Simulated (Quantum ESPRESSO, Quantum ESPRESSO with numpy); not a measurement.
Records of electronic-structure calculations.

```xyz
3
Lattice="2.739 0.000 0.000 -1.369 2.372 0.000 0.000 0.000 4.262" Properties=species:S:1:pos:R:3 pbc="T T T" subject="ZnH2 (invented, CdI2 type): band edges, effective masses and transport" method="DFT PBEsol, scalar-relativistic, plane waves, GBRV ultrasoft pseudopotentials" program="Quantum ESPRESSO 7.5 and Quantum ESPRESSO with numpy post-processing" settings_of_one_run="cutoff 45 Ry, 9×9×6 k-mesh, fixed occupations, SCF threshold 1.00e-11 Ry" cost="8 runs, 2.1 min in all on 4 MPI ranks of Intel Xeon Platinum 8375C at 2.90GHz (Ice Lake), shared host (the runs of this entry)" notes="The structure was built from a prototype and need not be the compound’s stable phase. Semilocal functionals usually give gaps that are too small, and light masses that are too light along with them. The structure was built on a prototype and is not known to exist; its stability against other structures was not tested." gap="1.686 eV, indirect" valence_band_maximum="Γ–K at 0.70" conduction_band_minimum="K" electron_masses_m="0.214, 0.214, 1.54" electron_valleys="2" hole_masses_m="0.32, 0.569, 1.14" hole_valleys="6" seebeck_coefficient_at_300_k_n_type_1e19_cm_minus3_x_y_z="-247, -247, -246 µV/K" seebeck_coefficient_at_300_k_p_type_1e19_cm_minus3_x_y_z="392, 392, 390 µV/K"
Zn    0.000    0.000    0.000
H     0.000    1.581    0.985
H     1.369    0.791    3.277
```

[Launcher and loader lines and one remark on files are left out of these logs.]

[Logs are printed without paths, hosts, clocks, repeated set-up lines and the standing remarks that a program may print on its own settings, such as how far it seeks lower states.]

[Hosts, paths, dates, database ids (printed as entryN), source tags and the programs' standing remarks are cut or masked in the printed files.]
